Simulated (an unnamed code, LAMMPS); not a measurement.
# Which site? a vacancy of O in glassy 63GeO2-37SiO2 (mol %) (105 atoms), part 2 of 3

Aim: make a vacancy of O at several sites of glassy 63GeO2-37SiO2 (mol %) (105 atoms), relax each, and compare their energies.

unnamed code; Kohn-Sham DFT, PBE, PAW (set soft_2), plane waves.

The cell: 22 Ge, 13 Si and 70 O. The quench rate of 25 K/ps far exceeds what a furnace or splat quench reaches. The network of bonds at the start is that of the classical potential that made the cell. The Brillouin zone is sampled at Γ only, in a cell whose shortest periodic width is 12 Å.

So far. Step 2 (Single point at the start): The r.m.s. force at the start is 0.77 eV/Å. Step 3 (Relaxation): The relaxation converged after 14 steps, 7.40 eV below its start, with a largest force component of 0.013 eV/Å.

## (5) Vacancy of O, site O72

The site has 2 bonded neighbours (Si2) at 1.63 Å on average, by cutoffs that count no bonds between two metal atoms or like ions. The change is made in the relaxed cell and the atoms are relaxed again, with spin allowed.

Contents of input.yaml:

```yaml
crystal:
  lattice:
    - [11.88987, 0.0, 0.0]
    - [0.0, 11.88987, 0.0]
    - [0.0, 0.0, 11.88987]
  atoms:
    [... atom lines 1 to 68 left out ...]
    - { symbol: O, position: [0.93002, 0.84499, 0.21187] }
    - { symbol: O, position: [0.41551, 0.19137, 0.13962] }
    - { symbol: O, position: [0.44255, 0.39991, 0.71129] }
    - { symbol: O, position: [0.76433, 0.67127, 0.71765] }
    - { symbol: O, position: [0.91772, 0.53364, 0.86541] }
    - { symbol: O, position: [0.71792, 0.60976, 0.96354] }
    - { symbol: O, position: [0.69219, 0.99463, 0.49765] }
    [... atom lines 76 to 104 left out ...]
magnetization:
  spin_polarized: true
kpoints:
  mp_grid: { grid: [1, 1, 1] }
hamiltonian:
  xc: pbe
scf:
  occupations: { method: fermi_dirac, width: 0.025 }
  lower_state_search: "off"
output:
  forces: true
  eigenvalues: true
relax:
  f_tol: 0.05
  max_steps: 90
```

On the command line:

```bash
$ dft run input.yaml --threads 4 --pin off --max-ram 8192MiB --backend cpu --events-out ev --progress --plain --runs-dir out
```

Numbers of over 12 decimals in the logs are rounded to 6 here.

The log of the run:

```text
[...]
Crystal: 104 atoms, lattice volume = 1680.859 Å³
Basis set: ecut = 420 eV, 32795 PW (Γ), exchange–correlation on 160×160×160 points (8 copies of the dense FFT grid, shifted against one another)
Bands: 492, of which v1, the nominal top of the filled ones, is band 387 counted from 1 (386 counted from 0)
Symmetry: 1 space group operations
[...]
k-points: 1
[...]
Starting moments: Σ|m| = 1.2 μB on 2 of 104 sites
[...]
SCF iter   1: F=—  HF=-141972.321086 eV  |F-HF|=—  |Δ(HF+E_count)|=         —  Δρ=4.79e-2 (↑4.79e-2 ↓4.79e-2)  dr2=1.22e2  dr2_m=5.48e-2  M=0.001 μB ∫|m|=0.414 μB  β_m=0.30  ethr=3.10e-3  ⟨swp⟩=6.0  Hψ=3688  notcnv=0  defer=112
[...]
spin=Collinear: Resta preconditioning applied to the charge; magnetization (m = ρ↑ − ρ↓) channel mixes plain (no charge-response kernel on spin).
SCF iter   2: F=—  HF=-141945.044469 eV  |F-HF|=—  |Δ(HF+E_count)|=    2.73e1  Δρ=2.69e-2 (↑2.68e-2 ↓2.69e-2)  dr2=3.43e1  dr2_m=3.45e-2  M=0.000 μB ∫|m|=0.211 μB  β_m=0.30  ethr=3.10e-3  ⟨swp⟩=3.0  Hψ=1639  notcnv=0  defer=200
[...]
SCF iter   7: F=—  HF=-141936.150031 eV  |F-HF|=—  |Δ(HF+E_count)|=   5.28e-3  Δρ=3.81e-4 (↑3.60e-4 ↓3.81e-4)  dr2=2.69e-3  dr2_m=1.46e-3  M=0.000 μB ∫|m|=0.054 μB  β_m=0.30  ethr=1.61e-6  ⟨swp⟩=2.0  Hψ=1560  notcnv=0  defer=200
[...]
spin-set hold released at iteration 7 (site moments contracting): the magnetisation degrees of freedom join the quasi-Newton model from the next iteration; the mixer history was flushed
SCF iter   8: F=—  HF=-141936.152511 eV  |F-HF|=—  |Δ(HF+E_count)|=   2.48e-3  Δρ=2.83e-4 (↑2.72e-4 ↓2.83e-4)  dr2=1.59e-3  dr2_m=8.25e-4  M=0.000 μB ∫|m|=0.042 μB  β_m=0.65  ethr=3.47e-7  ⟨swp⟩=2.0  Hψ=1125  notcnv=0  defer=200
[...]
SCF iter  11: F=-141936.156160 eV  HF=-141936.156171 eV  |F-HF|=1.03e-5  |Δ(HF+E_count)|=   5.59e-6  Δρ=1.47e-5 (↑1.47e-5 ↓1.45e-5)  dr2=1.20e-5  dr2_m=1.71e-7  M=-0.000 μB ∫|m|=0.000 μB  ethr=3.99e-9  ⟨swp⟩=4.0  Hψ=3292  notcnv=0
WARN: the starting moments were not kept: the SCF closed with an absolute magnetisation of 3.9e-4 μB, where they sum to 1.2 μB in size (2 sites). That is at most 0.1 of that sum. Measured as dr2_m measures the in/out step, that magnetisation stands 4.6e-9 eV from none, [...]
SCF 1 converged in 11 iterations: F = -141936.156160 eV  dr2 = 1.20e-5
[...]
relax step   1: F+E_penalty+E_count = -141936.15616034 eV  Δ(F+E_penalty+E_count) = +0.000e0 eV  max|allowed force component| = 2.194e0 eV/Å  Δτ_max = 0.0000 Å  (11 SCF iters, dr2 threshold 6.25e-5 eV, accepted)
[... from here on, the SCF cycles and remarks between the steps are left out ...]
relax step   2: F+E_penalty+E_count = -141936.73537667 eV  Δ(F+E_penalty+E_count) = -5.792e-1 eV  max|allowed force component| = 1.125e0 eV/Å  Δτ_max = 0.1949 Å  (6 SCF iters, dr2 threshold 1.00e-4 eV, accepted)
relax step   3: F+E_penalty+E_count = -141936.85423227 eV  Δ(F+E_penalty+E_count) = -1.189e-1 eV  max|allowed force component| = 1.334e0 eV/Å  Δτ_max = 0.1949 Å  (7 SCF iters, dr2 threshold 7.91e-5 eV, accepted)
relax step   4: F+E_penalty+E_count = -141936.92863691 eV  Δ(F+E_penalty+E_count) = -7.440e-2 eV  max|allowed force component| = 2.822e-1 eV/Å  Δτ_max = 0.0585 Å  (5 SCF iters, dr2 threshold 1.00e-4 eV, accepted)
relax step   5: F+E_penalty+E_count = -141936.98947443 eV  Δ(F+E_penalty+E_count) = -6.084e-2 eV  max|allowed force component| = 4.631e-1 eV/Å  Δτ_max = 0.2000 Å  (9 SCF iters, dr2 threshold 4.98e-6 eV, accepted)
relax step   6: F+E_penalty+E_count = -141936.96463906 eV  Δ(F+E_penalty+E_count) = +2.484e-2 eV  max|allowed force component| = 4.366e-1 eV/Å  Δτ_max = 0.2000 Å  (8 SCF iters, dr2 threshold 1.34e-5 eV, rejected (line search))
relax step   7: F+E_penalty+E_count = -141937.03385581 eV  Δ(F+E_penalty+E_count) = -4.438e-2 eV  max|allowed force component| = 6.072e-2 eV/Å  Δτ_max = 0.1000 Å  (10 SCF iters, accepted)
relax step   8: F+E_penalty+E_count = -141937.04147206 eV  Δ(F+E_penalty+E_count) = -7.616e-3 eV  max|allowed force component| = 4.912e-2 eV/Å  Δτ_max = 0.0843 Å  (9 SCF iters, accepted)
SCF converged after 9 iterations
Magnetization: 0.0000 μB (387.0000 up, 387.0000 down)
Absolute magnetization: 0.0000 μB (∫|ρ↑−ρ↓|, with the PAW one-centre terms)
[...]
Per-site moments (μB) at R_I (Å): [(5.001653972546718e-9, 0.724682), (2.3518532576458284e-10, 0.726378), (4.688488708396606e-10, 0.723331), (-4.336382376601187e-10, 0.728718), (-1.1601256524753134e-9, 0.737867), [...]
Free energy (F): -141937.041472 eV
[...]
Internal energy: -141937.041472 eV  (E = F + TS)
E sigma→0 (E₀):  -141937.041472 eV
Fermi energy:    3.217730 eV
[...]
--- Forces (eV/Å), atoms counted from 1 ---
  atom   1  Ge     0.00490298    -0.01369395    -0.02050252
  atom   2  Ge     0.00421532    -0.02654014     0.00311923
  atom   3  Ge    -0.01098908    -0.01514443    -0.00850158
  atom   4  Ge     0.02366116    -0.00322962     0.01114250
  atom   5  Ge    -0.01099355     0.00244386     0.00591295
  atom   6  Ge    -0.01893629     0.00714465    -0.02042183
  atom   7  Ge     0.00745122     0.00577028    -0.03720115
  atom   8  Ge    -0.01485609     0.01596116     0.00783056
  atom   9  Ge    -0.01427816     0.02116949    -0.02675205
  atom  10  Ge     0.00824600    -0.00488775     0.00090838
  atom  11  Ge     0.00350118     0.00694617    -0.01079950
  atom  12  Ge     0.01588993     0.04912174    -0.03749861
  atom  13  Ge    -0.00364975     0.01699236     0.01343427
  atom  14  Ge     0.01699038     0.00590340    -0.00114547
[...]
atom 103  O     -0.00235523     0.00536514    -0.00222037
  atom 104  O      0.00042474    -0.00641894     0.00347155
  max |Σ_I F_I| component: 7.15e-5 eV/Å
--- Band table (eV) ---
[...]
--- Relaxed structure (8 steps of the walk, 7 accepted, 0 SCFs on fresh bases) ---
  F+E_penalty+E_count = -141937.04147206 eV   max|allowed force component| = 4.912e-2 eV/Å
  atoms:
    - { symbol: Ge, position: [0.728892, 0.366289, 0.487873] }
    - { symbol: Ge, position: [0.252394, 0.703895, 0.857100] }
    - { symbol: Ge, position: [0.201940, 0.917866, 0.668324] }
    - { symbol: Ge, position: [0.097347, 0.592932, 0.068985] }
[...]
- { symbol: O, position: [0.289503, 0.582776, 0.768785] }
```

The job ended after 6.5 min (4 threads of Arm Neoverse V2, shared host; peak memory 4.1 GiB).

The program notes that starting moments were not kept.

The relaxation converged after 8 steps, 0.885 eV below its start, with a largest force component of 0.049 eV/Å.

The surroundings of the place of the removed atom, after relaxation: 14 atoms, nearest first, with positions taken from that point. Atoms keep their numbers of the cell before the removal, where the removed atom was number 72.

| atom | x | y | z | distance (Å) | bonds |
| --- | --- | --- | --- | --- | --- |
| Si23 | -0.63 | 0.14 | -1.07 | 1.25 | 4 |
| Si27 | -0.28 | -0.15 | 1.36 | 1.39 | 4 |
| O84 | -0.10 | -1.16 | -1.94 | 2.26 | 2 |
| O55 | 0.05 | 1.46 | -1.78 | 2.30 | 2 |
| O68 | -0.69 | 1.33 | 1.98 | 2.48 | 2 |
| O76 | -1.45 | -1.31 | 1.58 | 2.51 | 2 |
| O77 | 1.00 | -0.67 | 2.26 | 2.56 | 2 |
| O36 | -2.25 | 0.37 | -1.26 | 2.61 | 2 |
| O60 | 2.81 | 0.95 | 0.04 | 2.96 | 2 |
| Si28 | 1.32 | -1.80 | -2.49 | 3.34 | 4 |
| Si30 | 0.17 | 3.06 | -1.47 | 3.39 | 4 |
| O66 | 2.58 | -0.87 | -2.07 | 3.42 | 2 |
| O101 | -0.66 | 3.39 | -0.10 | 3.46 | 2 |
| Ge1 | -0.91 | 3.04 | 1.60 | 3.55 | 4 |

The column of bonds counts only the pairs O-Ge within 2.23 Å, O-Si within 2.08 Å, Si-Si within 2.51 Å; other neighbours, such as metal atoms beside each other in a compound, aren't counted, and periodic images can show an atom twice.

The largest move is 0.43 Å, by O55.

## (6) Vacancy of O, site O83

The site has 2 bonded neighbours (Ge2) at 1.79 Å on average. 

Input and log are left out; they have the form of those shown for this kind of step.

Wall time 12 min (4 threads of Arm Neoverse V2, shared host); peak memory 4.1 GiB; 49 min of CPU time.

The relaxation converged after 17 steps, 0.494 eV below its start, with a largest force component of 0.041 eV/Å.

The surroundings of the place of the removed atom, after relaxation: 11 atoms, nearest first, with positions taken from that point. Atoms keep their numbers of the cell before the removal, where the removed atom was number 83.

| atom | x | y | z | distance (Å) | bonds |
| --- | --- | --- | --- | --- | --- |
| Ge15 | 0.18 | 1.29 | -0.44 | 1.37 | 4 |
| Ge11 | 0.86 | -1.33 | -0.31 | 1.62 | 4 |
| O104 | 0.23 | 1.42 | 1.33 | 1.96 | 2 |
| O102 | -0.30 | -2.64 | 0.08 | 2.66 | 2 |
| O76 | 1.60 | 2.00 | -1.21 | 2.83 | 2 |
| O78 | -1.11 | 2.48 | -0.84 | 2.85 | 2 |
| O73 | 2.16 | -1.73 | 0.87 | 2.90 | 2 |
| O52 | 1.59 | -1.61 | -1.94 | 2.98 | 2 |
| O81 | -0.32 | -0.24 | -3.49 | 3.51 | 2 |
| Ge20 | 0.43 | 2.55 | 2.67 | 3.71 | 4 |
| O53 | -3.52 | 0.75 | -1.13 | 3.78 | 2 |

The column of bonds counts only the pairs O-Ge within 2.23 Å, O-Si within 2.08 Å, Ge-Ge within 2.71 Å; other neighbours, such as metal atoms beside each other in a compound, aren't counted, and periodic images can show an atom twice.

The largest move is 1.33 Å, by O104.

## (7) Vacancy of O, site O102

The site has 2 bonded neighbours (SiGe) at 1.71 Å on average. 

input.yaml, the sections that differ from step 5:

```yaml
crystal:
  lattice:
    - [11.88987, 0.0, 0.0]
    - [0.0, 11.88987, 0.0]
    - [0.0, 0.0, 11.88987]
  atoms:
    [... atom lines 1 to 98 left out ...]
    - { symbol: O, position: [0.00583, 0.58675, 0.56415] }
    - { symbol: O, position: [0.63838, 0.39565, 0.97126] }
    - { symbol: O, position: [0.7427, 0.36725, 0.34197] }
    - { symbol: O, position: [0.91404, 0.0124, 0.77693] }
    - { symbol: O, position: [0.64063, 0.03892, 0.72168] }
    - { symbol: O, position: [0.29569, 0.58094, 0.7724] }
# magnetization, kpoints, hamiltonian, scf, output, relax: as in step 5
```

The log of the run:

```text
[...]
Crystal: 104 atoms, lattice volume = 1680.859 Å³
Basis set: ecut = 420 eV, 32795 PW (Γ), exchange–correlation on 160×160×160 points (8 copies of the dense FFT grid, shifted against one another)
Bands: 492, of which v1, the nominal top of the filled ones, is band 387 counted from 1 (386 counted from 0)
Symmetry: 1 space group operations
[...]
k-points: 1
[...]
Starting moments: Σ|m| = 1.2 μB on 2 of 104 sites
[...]
SCF iter   1: F=—  HF=-141974.793439 eV  |F-HF|=—  |Δ(HF+E_count)|=         —  Δρ=4.92e-2 (↑4.77e-2 ↓4.92e-2)  dr2=1.26e2  dr2_m=7.69e-1  M=0.000 μB ∫|m|=0.235 μB  β_m=0.30  ethr=3.10e-3  ⟨swp⟩=6.0  Hψ=3798  notcnv=0  defer=105
[...]
SCF iter   8: F=—  HF=-141937.445480 eV  |F-HF|=—  |Δ(HF+E_count)|=   1.70e-2  Δρ=1.70e-4 (↑1.45e-4 ↓1.70e-4)  dr2=1.72e-3  dr2_m=5.17e-5  M=0.000 μB ∫|m|=0.022 μB  β_m=0.61  ethr=1.80e-6  ⟨swp⟩=2.0  Hψ=1412  notcnv=0  defer=198
[...]
SCF iter  12: F=-141937.445979 eV  HF=-141937.445979 eV  |F-HF|=1.45e-7  |Δ(HF+E_count)|=   4.23e-6  Δρ=9.67e-6 (↑8.52e-6 ↓9.67e-6)  dr2=1.85e-6  dr2_m=7.60e-7  M=0.000 μB ∫|m|=0.003 μB  β_m=0.68  ethr=6.37e-10  ⟨swp⟩=2.0  Hψ=3072  notcnv=0
SCF iter  13: F=-141937.445981 eV  HF=-141937.445981 eV  |F-HF|=6.40e-7  |Δ(HF+E_count)|=   1.47e-6  Δρ=5.13e-6 (↑5.13e-6 ↓5.12e-6)  dr2=1.70e-7  dr2_m=3.64e-7  M=0.000 μB ∫|m|=0.002 μB  ethr=2.39e-10  ⟨swp⟩=2.0  Hψ=2848  notcnv=0
[...]
SCF 1 converged in 13 iterations: F = -141937.445981 eV  dr2 = 1.70e-7
[...]
relax step   1: F+E_penalty+E_count = -141937.44598126 eV  Δ(F+E_penalty+E_count) = +0.000e0 eV  max|allowed force component| = 2.134e0 eV/Å  Δτ_max = 0.0000 Å  (13 SCF iters, dr2 threshold 6.25e-5 eV, accepted)
[... from here on, the SCF cycles and remarks between the steps are left out ...]
relax step   2: F+E_penalty+E_count = -141937.86725940 eV  Δ(F+E_penalty+E_count) = -4.213e-1 eV  max|allowed force component| = 9.616e-1 eV/Å  Δτ_max = 0.1945 Å  (6 SCF iters, dr2 threshold 1.00e-4 eV, accepted)
relax step   3: F+E_penalty+E_count = -141938.04495994 eV  Δ(F+E_penalty+E_count) = -1.777e-1 eV  max|allowed force component| = 1.067e0 eV/Å  Δτ_max = 0.1943 Å  (7 SCF iters, dr2 threshold 5.78e-5 eV, accepted)
relax step   4: F+E_penalty+E_count = -141938.07309190 eV  Δ(F+E_penalty+E_count) = -2.813e-2 eV  max|allowed force component| = 1.040e0 eV/Å  Δτ_max = 0.2000 Å  (7 SCF iters, dr2 threshold 1.00e-4 eV, accepted)
relax step   5: F+E_penalty+E_count = -141938.15212493 eV  Δ(F+E_penalty+E_count) = -7.903e-2 eV  max|allowed force component| = 2.809e-1 eV/Å  Δτ_max = 0.2000 Å  (7 SCF iters, dr2 threshold 1.00e-4 eV, accepted)
relax step   6: F+E_penalty+E_count = -141938.14493115 eV  Δ(F+E_penalty+E_count) = +7.194e-3 eV  max|allowed force component| = 5.797e-1 eV/Å  Δτ_max = 0.2000 Å  (8 SCF iters, dr2 threshold 5.76e-6 eV, rejected (line search))
relax step   7: F+E_penalty+E_count = -141938.21732318 eV  Δ(F+E_penalty+E_count) = -6.520e-2 eV  max|allowed force component| = 1.298e-1 eV/Å  Δτ_max = 0.1000 Å  (10 SCF iters, accepted)
relax step   8: F+E_penalty+E_count = -141938.23308989 eV  Δ(F+E_penalty+E_count) = -1.577e-2 eV  max|allowed force component| = 4.792e-2 eV/Å  Δτ_max = 0.0816 Å  (9 SCF iters, accepted)
SCF converged after 9 iterations
Magnetization: 0.0000 μB (387.0000 up, 387.0000 down)
Absolute magnetization: 0.0000 μB (∫|ρ↑−ρ↓|, with the PAW one-centre terms)
[...]
Per-site moments (μB) at R_I (Å): [(-7.132876462727034e-10, 0.721893), (-1.7667401787330974e-10, 0.723793), (-2.933953198437068e-10, 0.721527), (4.745366068870671e-10, 0.727600), (7.565779967037771e-10, [...]
Free energy (F): -141938.233090 eV
[...]
Internal energy: -141938.233090 eV  (E = F + TS)
E sigma→0 (E₀):  -141938.233090 eV
Fermi energy:    3.209813 eV
[...]
Σ components = -141938.233090   (vs F -141938.233090, Δ=0.00e0)
--- Forces (eV/Å), atoms counted from 1 ---
  atom   1  Ge    -0.01660219     0.02902410     0.00812916
  atom   2  Ge     0.00434205     0.00026911    -0.01476366
  atom   3  Ge     0.00440898    -0.00073875     0.00758575
  atom   4  Ge    -0.00806683    -0.01671145    -0.00022254
[...]
atom 104  O      0.00241900     0.00663723     0.00744079
  max |Σ_I F_I| component: 6.31e-5 eV/Å
--- Band table (eV) ---
[...]
--- Relaxed structure (8 steps of the walk, 7 accepted, 0 SCFs on fresh bases) ---
  F+E_penalty+E_count = -141938.23308989 eV   max|allowed force component| = 4.792e-2 eV/Å
  atoms:
    - { symbol: Ge, position: [0.726329, 0.354575, 0.489333] }
    - { symbol: Ge, position: [0.249291, 0.711106, 0.859728] }
    - { symbol: Ge, position: [0.207248, 0.923797, 0.668995] }
    - { symbol: Ge, position: [0.094841, 0.598430, 0.068791] }
[...]
- { symbol: O, position: [0.281709, 0.590786, 0.770070] }
```

The job ended after 6.6 min (4 threads; peak memory 4.2 GiB; 26 min of CPU time).

The relaxation converged after 8 steps, 0.787 eV below its start, with a largest force component of 0.048 eV/Å.

(Part 2 of 3 ends here.)

[Logs are printed without paths, hosts, clocks, repeated set-up lines and the standing remarks that a program may print on its own settings, such as how far it seeks lower states.]

[Hosts, paths, dates, database ids (printed as entryN), source tags and the programs' standing remarks are cut or masked in the printed files.]
